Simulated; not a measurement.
## The 1T-TaO2 monolayer between two gates

Wanted: Fermi level and gate voltage of the 1T-TaO2 monolayer as it is charged.

Program: an electronic-structure code. Level of theory: plane-wave DFT, LDA, built-in PAW, in the first sound run; inputs show where later runs differ. Results are calculated unless marked as measured.

Report form: the programs' logs are mostly left out.

**1. The starting structure**

The cell holds 3 atoms: 2 O and 1 Ta. Its edges and angles: a = 3.184 Å, b = 3.184 Å, c = 35.953 Å, α = 90.0°, β = 90.0°, γ = 120.0°. Vacuum lies along c.

**2. Relaxing the slab**

The starting cell is a guess, so the in-plane lattice and the atoms are relaxed first, with the slab cut off from its images along the normal.

Input file input.yaml:

```yaml
crystal:
  lattice:
    - [3.18449, 0.0, 0.0]
    - [-1.592245, 2.7578492381, 0.0]
    - [0.0, 0.0, 35.9525696572]
  atoms:
    - { symbol: O, position: [0.6666666667, 0.3333333333, 0.4658915944] }
    - { symbol: Ta, position: [0.0, 0.0, 0.5], spin: 1.0 }
    - { symbol: O, position: [0.3333333333, 0.6666666667, 0.5341084056] }
  periodic: [true, true, false]
magnetization:
  spin_polarized: true
kpoints:
  mp_grid: { grid: [12, 12, 1] }
hamiltonian:
  xc: lda
scf:
  occupations: { method: fermi_dirac, width: 0.05 }
  convergence: { dr2_threshold: 1.0e-09 }
relax:
  f_tol: 0.004
  max_steps: 90
  cell: {}
output:
  write_potential: true
  write_density: true
  volumetric_format: npy
```

The run is started by

```
dft run input.yaml --threads 8 --pin off --max-ram 12288MiB --backend cpu --events-out ev --progress --plain --runs-dir out
```

It took 20 s on 8 threads of Arm Neoverse V2, shared host; peak memory 0.77 GiB; 2.3 min of CPU time.

Relaxation path:

| step | energy less that of the first step (eV) | largest force component (eV/Å) | volume (Å³) |
| --- | --- | --- | --- |
| 1 | 0.0000 | 3.4048 | 315.75 |
| 2 | -1.0037 | 0.1609 | 305.17 |
| 3 | -1.1749 | 0.4434 | 282.13 |
| 4 | -1.1872 | 0.1174 | 279.09 |
| 5 | -1.1874 | 0.0001 | 280.08 |
| 6* | -1.1743 | 0.0021 | 280.08 |
| 7 | -1.1753 | 0.0068 | 279.26 |
| 8 | -1.1755 | 0.0006 | 278.96 |
| 9* | -1.1747 | 0.0008 | 278.96 |

Relaxation steps marked * repeat the geometry before them on a plane-wave basis chosen anew for their cell, so energy and pressure can jump there.

Forces are held to the 12 operations that the run works with; a distortion that breaks them can't arise in this run.

| cell as run | before | after | change |
| --- | --- | --- | --- |
| a (Å) | 3.184 | 2.993 | -6.0 % |
| b (Å) | 3.184 | 2.993 | -6.0 % |

The atoms that moved most (Å, along periodic axes as changes of fractional coordinates times the final cell, across vacuum about the mean position):

| atom | dx | dy | dz | length |
| --- | --- | --- | --- | --- |
| O3 | 0.000 | 0.000 | -0.122 | 0.122 |
| O1 | 0.000 | 0.000 | 0.122 | 0.122 |

The relaxed structure:

```xyz
3
Lattice="2.9932 0.0000 0.0000 -1.4966 2.5922 0.0000 0.0000 0.0000 35.9526" Properties=species:S:1:pos:R:3
O     1.4966    0.8641   16.8719
Ta    0.0000    0.0000   17.9763
O     0.0000    1.7281   19.0806
```

This step gave:

```
energy at zero smearing : -10795.1114 eV
```

The lattice constant a goes from 3.184 to 2.993 Å.

**3. Gated layer, added electrons 0, start network**

The slab is cut off from its images along the normal. A charged sheet stands for each gate, the layer takes the opposite charge, and a barrier ahead of the sheet keeps electrons from leaking to it. The uncharged case sets the zero; a dense mesh is needed because few carriers fill a small part of the zone.

The cell differs from the one that the last finished run ended in (c 35.953 → 34.709 Å).

Input file input.yaml:

```yaml
crystal:
  lattice:
    - [2.9932189168, 0.0, 0.0]
    - [-1.4966094584, 2.5922036211, 0.0]
    - [0.0, 0.0, 34.7087025339]
  atoms:
    - { symbol: O, position: [0.6666666667, 0.3333333333, 0.4681822947] }
    - { symbol: Ta, position: [0.0, 0.0, 0.5] }
    - { symbol: O, position: [0.3333333333, 0.6666666667, 0.5318177053] }
  periodic: [true, true, false]
  symmetry: { detect: true }
kpoints:
  mp_grid: { grid: [54, 54, 1] }
  band_path:
    path: [[0, 0, 0], [0.5, 0, 0], [0.33333333, 0.33333333, 0], [0, 0, 0]]
    npoints: 16
hamiltonian:
  xc: lda
scf:
  occupations: { method: fermi_dirac, width: 0.02585 }
  convergence: { dr2_threshold: 1.0e-10 }
output:
  forces: true
  eigenvalues: true
  dos: { projected: true, e_range: [-3, 3], de: 0.01 }
  write_potential: true
  write_density: true
  volumetric_format: npy
  elf: true
external_charges:
  - { charge: 0, barrier: 10, axis: 3, height: 22.959, sigma: 0.25 }
  - { charge: 0, barrier: 10, axis: 3, height: 11.75, sigma: 0.25 }
```

Elapsed: 27 s, on 8 threads; peak memory 1.4 GiB.

Numbers from this step:

```
energy at zero smearing                                                             : -10795.1152 eV
potential beyond the upper barrier and gate, less the barrier, from the Fermi level : 5.370 eV
```

Running mean over a fixed 2.7 Å (it still follows the layers) of the planar mean; beyond a gate it holds the 10 eV model barrier. Electron's electrostatic potential energy less the Fermi level against z:

| z (Å) | electron's electrostatic potential energy less the Fermi level (eV) |
| --- | --- |
| 4 | 15.4 |
| 5 | 15.4 |
| 6 | 15.4 |
| 7 | 15.4 |
| 8 | 15.4 |
| 9 | 15.4 |
| 10 | 15.3 |
| 11 | 13.1 |
| 12 | 9.46 |
| 13 | 6.00 |
| 14 | 5.27 |
| 15 | 2.36 |
| 16 | -5.62 |
| 17 | -13.2 |
| 18 | -11.5 |
| 19 | -2.78 |
| 20 | 3.84 |
| 21 | 5.34 |
| 22 | 6.90 |
| 23 | 10.5 |
| 24 | 14.1 |
| 25 | 15.4 |
| 26 | 15.4 |
| 27 | 15.4 |
| 28 | 15.4 |
| 29 | 15.4 |
| 30 | 15.4 |
| 31 | 15.4 |

The density of states has structure finer than the step of the table below, so its rows give means over 0.2 eV, whole bins alone (the curve runs from -3 to 1.99 eV). Peaks (eV: height): 0.11: 4.80, 0.77: 2.27, 1.78: 4.09.

Density of states against energy, zero at the Fermi level; means over each step:

| energy (eV) | density of states (states/eV a cell) |
| --- | --- |
| -1.0 | 0 |
| -0.8 | 0.191 |
| -0.6 | 1.11 |
| -0.4 | 1.28 |
| -0.2 | 1.49 |
| 0.0 | 2.06 |
| 0.2 | 2.03 |
| 0.4 | 1.18 |
| 0.6 | 1.11 |
| 0.8 | 1.58 |
| 1.0 | 1.13 |
| 1.2 | 1.09 |
| 1.4 | 1.17 |
| 1.6 | 1.09 |
| 1.8 | 2.26 |

Projected DOS per atom over height of the atomic layer and energy from the Fermi level. Layers: O Ta O from below.

Values in states/eV, 22 rows by 3 columns, each cell a mean:
```
0.33 1.69 0.33
0.13 0.89 0.13
0.14 0.89 0.14
0.13 0.81 0.13
0.12 0.91 0.12
0.13 1.22 0.13
0.12 0.87 0.12
0.18 0.98 0.18
0.28 1.82 0.28
0.22 1.06 0.22
0.20 0.86 0.20
0.17 0.70 0.17
0.01 0.04 0.01
0.00 0.00 0.00
0.00 0.00 0.00
0.00 0.00 0.00
0.00 0.00 0.00
0.00 0.00 0.00
0.00 0.00 0.00
0.00 0.00 0.00
0.00 0.00 0.00
0.00 0.00 0.00
```
Columns: height of the atomic layer (Å) from 16.2 to 18.5; rows upwards: energy from the Fermi level (eV) from -2.98 to 1.97.

Electronic bands along the path, in eV, zero at the Fermi level:

| point | band 9 | band 10 | band 11 | band 12 | band 13 | band 14 | band 15 | band 16 |
| --- | --- | --- | --- | --- | --- | --- | --- | --- |
| Γ | -7.55 | -4.73 | -4.13 | -4.13 | 0.14 | 0.14 | 1.78 | 2.99 |
| halfway | -6.98 | -6.27 | -4.82 | -4.11 | -0.27 | 1.54 | 1.97 | 4.16 |
| M | -6.13 | -6.01 | -4.69 | -4.59 | -0.74 | 2.64 | 2.93 | 5.99 |
| halfway | -6.00 | -5.65 | -5.60 | -4.67 | -0.03 | 2.14 | 2.30 | 6.01 |
| K | -7.01 | -5.54 | -5.54 | -4.87 | 0.95 | 1.56 | 1.56 | 6.14 |
| halfway | -6.98 | -5.85 | -5.52 | -4.10 | 0.38 | 0.74 | 2.56 | 4.81 |
| Γ | -7.55 | -4.73 | -4.13 | -4.13 | 0.14 | 0.14 | 1.78 | 2.99 |

Electrostatic potential energy in the ca plane at fractional y = 0.000, with atoms of Ta within 0.2 Å of it. With pseudopotentials it is smooth inside the atoms' cores, unlike the true potential.

Ten even steps from '0' (-52 eV) to '9' (10 eV), each cell a mean:
```
99999999988888888887640000467888888888899999
99999999988888888887752113577888888888899999
99999999988888888887765456678888888888899999
99999999988888888887776666778888888888899999
99999999988888888887776666778888888888899999
99999999988888888887764334678888888888899999
99999999988888888887641001577888888888899999
99999999988888888887630000367888888888899999
```
Columns run along c (16.0 Å, from fractional 0.25 to 0.71 of the cell; values clipped at the 3rd and 97th percentile), rows up along a (3.0 Å). Atoms in or near the plane, at fractional coordinates: Ta at (0.50, 0.00).

ELF in the ca plane at fractional y = 0.000, with atoms of Ta within 0.2 Å of it. It is the smooth field of the valence electrons, not physical close to the nuclei.

Ten even steps from '0' (0.00) to '9' (0.70), each cell a mean:
```
00000000000000000001159679411000000000000000
00000000000000000012226985232100000000000000
00000000000000000136753223575310000000000000
00000000000000000258985225897410000000000000
00000000000000000147873224787410000000000000
00000000000000000024433653343200000000000000
00000000000000000001139998311000000000000000
00000000000000000000169239510000000000000000
```
Columns run along c (16.0 Å, from fractional 0.25 to 0.71 of the cell), rows up along a (3.0 Å). Atoms in or near the plane, at fractional coordinates: Ta at (0.50, 0.00).

Valence density in the ca plane at fractional y = 0.000, with atoms of Ta within 0.2 Å of it. It is the smooth field of the valence electrons, not physical close to the nuclei.

Values in e/Å³, 5 rows by 16 columns, each cell a mean:
```
0.0 0.0 0.0 0.0 0.0 0.0 0.0 0.4 3.5 1.5 0.1 0.0 0.0 0.0 0.0 0.0
0.0 0.0 0.0 0.0 0.0 0.0 0.0 0.3 0.7 0.5 0.1 0.0 0.0 0.0 0.0 0.0
0.0 0.0 0.0 0.0 0.0 0.0 0.1 0.4 0.3 0.5 0.2 0.0 0.0 0.0 0.0 0.0
0.0 0.0 0.0 0.0 0.0 0.0 0.0 0.3 1.5 0.6 0.1 0.0 0.0 0.0 0.0 0.0
0.0 0.0 0.0 0.0 0.0 0.0 0.0 0.4 3.9 1.8 0.1 0.0 0.0 0.0 0.0 0.0
```
Columns run along c (16.0 Å, from fractional 0.25 to 0.71 of the cell), rows up along a (3.0 Å). Atoms in or near the plane, at fractional coordinates: Ta at (0.50, 0.00).

There is no gap.

**4. Gated layer, added electrons 1×10¹³ per cm²**

input.yaml, the sections that differ from step 3:

```yaml
total_charge: -0.00776
output:
  forces: true
  eigenvalues: true
  write_potential: true
  write_density: true
  volumetric_format: npy
external_charges:
  - { charge: 0, barrier: 10, axis: 3, height: 22.959, sigma: 0.25 }
  - { charge: 0.00388, axis: 3, height: 24.459, sigma: 0.5 }
  - { charge: 0, barrier: 10, axis: 3, height: 11.75, sigma: 0.25 }
  - { charge: 0.00388, axis: 3, height: 10.25, sigma: 0.5 }
# crystal, kpoints, hamiltonian, scf: as in step 3
```

Wall time 29 s (8 threads); peak memory 1.4 GiB.

This step gave:

| Property | Result |
| --- | --- |
| energy at zero smearing | -10795.1551 eV |
| potential beyond the upper barrier and gate, less the barrier, from the Fermi level | 4.877 eV |

The electronic bands at the labelled points (eV, zero at the Fermi level):

| point | band 9 | band 10 | band 11 | band 12 | band 13 | band 14 | band 15 | band 16 |
| --- | --- | --- | --- | --- | --- | --- | --- | --- |
| Γ | -7.56 | -4.75 | -4.14 | -4.14 | 0.14 | 0.14 | 1.77 | 2.95 |
| halfway | -6.98 | -6.28 | -4.83 | -4.13 | -0.27 | 1.54 | 1.96 | 4.14 |
| M | -6.14 | -6.02 | -4.69 | -4.61 | -0.75 | 2.64 | 2.93 | 5.99 |
| halfway | -6.01 | -5.66 | -5.61 | -4.68 | -0.03 | 2.14 | 2.30 | 6.01 |
| K | -7.02 | -5.55 | -5.55 | -4.87 | 0.95 | 1.56 | 1.56 | 6.14 |
| halfway | -6.99 | -5.86 | -5.52 | -4.11 | 0.37 | 0.74 | 2.56 | 4.79 |
| Γ | -7.56 | -4.75 | -4.14 | -4.14 | 0.14 | 0.14 | 1.77 | 2.95 |

Force by atom:

| atom | x (eV/Å) | y (eV/Å) | z (eV/Å) | size |
| --- | --- | --- | --- | --- |
| O1 | 0.0000 | 0.0000 | -0.0626 | 0.0626 |
| Ta2 | 0.0000 | 0.0000 | 0.0000 | 0.0000 |
| O3 | 0.0000 | 0.0000 | 0.0626 | 0.0626 |

Against the uncharged case this takes +0.49 V.

**5. Gated layer, added electrons -1×10¹³ per cm²**

input.yaml: that of step 4 with these lines changed.

```diff
@@ -11,3 +11,3 @@
   symmetry: { detect: true }
-total_charge: -0.00776
+total_charge: 0.00776
 kpoints:
@@ -30,4 +30,4 @@
   - { charge: 0, barrier: 10, axis: 3, height: 22.959, sigma: 0.25 }
-  - { charge: 0.00388, axis: 3, height: 24.459, sigma: 0.5 }
+  - { charge: -0.00388, axis: 3, height: 24.459, sigma: 0.5 }
   - { charge: 0, barrier: 10, axis: 3, height: 11.75, sigma: 0.25 }
-  - { charge: 0.00388, axis: 3, height: 10.25, sigma: 0.5 }
+  - { charge: -0.00388, axis: 3, height: 10.25, sigma: 0.5 }
```

Run time: 28 s. Hardware: 8 threads; peak memory 1.4 GiB.

Against the uncharged case this takes -0.49 V.

**6. Gated layer, added electrons 3×10¹³ per cm²**

input.yaml: that of step 5 with these lines changed.

```diff
@@ -11,3 +11,3 @@
   symmetry: { detect: true }
-total_charge: 0.00776
+total_charge: -0.023278
 kpoints:
@@ -30,4 +30,4 @@
   - { charge: 0, barrier: 10, axis: 3, height: 22.959, sigma: 0.25 }
-  - { charge: -0.00388, axis: 3, height: 24.459, sigma: 0.5 }
+  - { charge: 0.011639, axis: 3, height: 24.459, sigma: 0.5 }
   - { charge: 0, barrier: 10, axis: 3, height: 11.75, sigma: 0.25 }
-  - { charge: -0.00388, axis: 3, height: 10.25, sigma: 0.5 }
+  - { charge: 0.011639, axis: 3, height: 10.25, sigma: 0.5 }
```

It took 28 s on 8 threads; peak memory 1.4 GiB; 3.7 min of CPU time.

Electronic bands along the path, in eV, zero at the Fermi level:

| point | band 9 | band 10 | band 11 | band 12 | band 13 | band 14 | band 15 | band 16 |
| --- | --- | --- | --- | --- | --- | --- | --- | --- |
| Γ | -7.57 | -4.78 | -4.15 | -4.15 | 0.14 | 0.14 | 1.76 | 2.87 |
| halfway | -6.99 | -6.31 | -4.85 | -4.15 | -0.28 | 1.54 | 1.96 | 4.08 |
| M | -6.16 | -6.04 | -4.71 | -4.63 | -0.76 | 2.64 | 2.93 | 5.98 |
| halfway | -6.03 | -5.68 | -5.62 | -4.70 | -0.05 | 2.14 | 2.30 | 6.00 |
| K | -7.04 | -5.58 | -5.58 | -4.89 | 0.95 | 1.55 | 1.55 | 6.13 |
| halfway | -7.01 | -5.88 | -5.54 | -4.13 | 0.36 | 0.73 | 2.56 | 4.73 |
| Γ | -7.57 | -4.78 | -4.15 | -4.15 | 0.14 | 0.14 | 1.76 | 2.87 |

Against the uncharged case this takes +1.48 V.

**7. Gated layer, added electrons -3×10¹³ per cm²**

input.yaml: that of step 6 with these lines changed.

```diff
@@ -11,3 +11,3 @@
   symmetry: { detect: true }
-total_charge: -0.023278
+total_charge: 0.023278
 kpoints:
@@ -30,4 +30,4 @@
   - { charge: 0, barrier: 10, axis: 3, height: 22.959, sigma: 0.25 }
-  - { charge: 0.011639, axis: 3, height: 24.459, sigma: 0.5 }
+  - { charge: -0.011639, axis: 3, height: 24.459, sigma: 0.5 }
   - { charge: 0, barrier: 10, axis: 3, height: 11.75, sigma: 0.25 }
-  - { charge: 0.011639, axis: 3, height: 10.25, sigma: 0.5 }
+  - { charge: -0.011639, axis: 3, height: 10.25, sigma: 0.5 }
```

Run time: 29 s. Hardware: 8 threads; peak memory 1.4 GiB; 3.8 min of CPU time.

The electronic bands at the labelled points (eV, zero at the Fermi level):

| point | band 9 | band 10 | band 11 | band 12 | band 13 | band 14 | band 15 | band 16 |
| --- | --- | --- | --- | --- | --- | --- | --- | --- |
| Γ | -7.54 | -4.68 | -4.11 | -4.11 | 0.14 | 0.14 | 1.79 | 3.10 |
| halfway | -6.96 | -6.24 | -4.80 | -4.08 | -0.26 | 1.54 | 1.98 | 4.23 |
| M | -6.10 | -5.98 | -4.66 | -4.56 | -0.72 | 2.64 | 2.92 | 6.00 |
| halfway | -5.97 | -5.62 | -5.57 | -4.63 | -0.01 | 2.15 | 2.31 | 6.03 |
| K | -6.99 | -5.51 | -5.51 | -4.84 | 0.96 | 1.57 | 1.57 | 6.15 |
| halfway | -6.95 | -5.82 | -5.49 | -4.06 | 0.39 | 0.75 | 2.56 | 4.88 |
| Γ | -7.54 | -4.68 | -4.11 | -4.11 | 0.14 | 0.14 | 1.79 | 3.10 |

Against the uncharged case this takes -1.48 V.

**8. Gated layer, added electrons 10×10¹³ per cm²**

input.yaml, the sections that differ from step 7:

```yaml
total_charge: -0.07759
output:
  forces: true
  eigenvalues: true
  dos: { projected: true, e_range: [-3, 3], de: 0.01 }
  write_potential: true
  write_density: true
  volumetric_format: npy
  elf: true
external_charges:
  - { charge: 0, barrier: 10, axis: 3, height: 22.959, sigma: 0.25 }
  - { charge: 0.038795, axis: 3, height: 24.459, sigma: 0.5 }
  - { charge: 0, barrier: 10, axis: 3, height: 11.75, sigma: 0.25 }
  - { charge: 0.038795, axis: 3, height: 10.25, sigma: 0.5 }
# crystal, kpoints, hamiltonian, scf: as in step 7
```

The job ended after 27 s (8 threads; peak memory 1.4 GiB; 3.6 min of CPU time).

Against the uncharged case this takes +4.91 V.

**9. Gated layer, added electrons -10×10¹³ per cm²**

input.yaml: that of step 8 with these lines changed.

```diff
@@ -11,3 +11,3 @@
   symmetry: { detect: true }
-total_charge: -0.07759
+total_charge: 0.07759
 kpoints:
@@ -32,4 +32,4 @@
   - { charge: 0, barrier: 10, axis: 3, height: 22.959, sigma: 0.25 }
-  - { charge: 0.038795, axis: 3, height: 24.459, sigma: 0.5 }
+  - { charge: -0.038795, axis: 3, height: 24.459, sigma: 0.5 }
   - { charge: 0, barrier: 10, axis: 3, height: 11.75, sigma: 0.25 }
-  - { charge: 0.038795, axis: 3, height: 10.25, sigma: 0.5 }
+  - { charge: -0.038795, axis: 3, height: 10.25, sigma: 0.5 }
```

Run time: 30 s. Hardware: 8 threads; peak memory 1.4 GiB.

[end of part 1 of 2]

[Logs are printed without paths, hosts, clocks, repeated set-up lines and the standing remarks that a program may print on its own settings, such as how far it seeks lower states.]

[Hosts, paths, dates, database ids (printed as entryN), source tags and the programs' standing remarks are cut or masked in the printed files.]

[Maps of the electrostatic potential energy from the program leave out the sawtooth potential of an applied field or a dipole correction, so their vacuum need not be flat; planar profiles and work functions include it.]
